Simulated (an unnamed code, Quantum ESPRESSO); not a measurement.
```
Complex bands of TlBr, caesium chloride type, lattice constant set to 3.999 Å
1.0
     3.99900    0.00000    0.00000
     0.00000    3.99900    0.00000
     0.00000    0.00000    3.99900
Tl Br
1 1
Direct
  0.00000 0.00000 0.00000
  0.50000 0.50000 0.50000
# method: plane-wave DFT, LDA, GBRV ultrasoft pseudopotentials (and 2 further levels or steps)
# program: Quantum ESPRESSO 7.5 and the unnamed code
# settings of one run: cutoff 40 Ry, fixed occupations, nbnd 14, SCF threshold 1.00e-9 Ry, gbrv-lda-1.5 potentials, 6×6×6 k-mesh, mpi ranks 2, pools 2, omp threads 1
# notes: A semilocal gap is too small, often by a third to a half and by more in narrow-gap crystals, so real barriers decay faster. Spin-orbit coupling is left out; depending on the atoms that carry the levels of interest, it can split and shift them by tenths of an eV to an eV or more.
# gap on the SCF mesh: 1.71 eV
# smallest κ at mid-gap among the four k points, at the zone centre: 0.144 Å⁻¹
# peak of the smallest κ in the stop band at the zone centre: 0.146 Å⁻¹
# peak of the smallest κ in the stop band at (1/2, 0): 0.184 Å⁻¹
# peak of the smallest κ in the stop band at (1/2, 1/2): 0.306 Å⁻¹
# peak of the smallest κ in the stop band at (1/4, 0): 0.377 Å⁻¹
# energy of the peak at the zone centre, over the highest filled level: 0.72 eV
# peak at the zone centre by the unnamed code: 0.145 Å⁻¹
```

Wall times in the study that this comes from, which may hold more runs than are used here (LDA, TlBr, 2 atoms), on shared hosts:

| program | run | k-mesh | cutoff | hardware | wall time |
| --- | --- | --- | --- | --- | --- |
| unnamed code | SCF and transmission | 6×6×6 | 420 eV | 2 threads of Arm Neoverse N1 | 35 s |

Each time is that of one step. Some steps read the files of earlier runs, which need not all be listed here.

[Logs are printed without paths, hosts, clocks, repeated set-up lines and the standing remarks that a program may print on its own settings, such as how far it seeks lower states.]

[Hosts, paths, dates, database ids (printed as entryN), source tags and the programs' standing remarks are cut or masked in the printed files.]

[Maps of the electrostatic potential energy from the unnamed code leave out the sawtooth potential of an applied field or a dipole correction, so their vacuum need not be flat; planar profiles and work functions include it.]
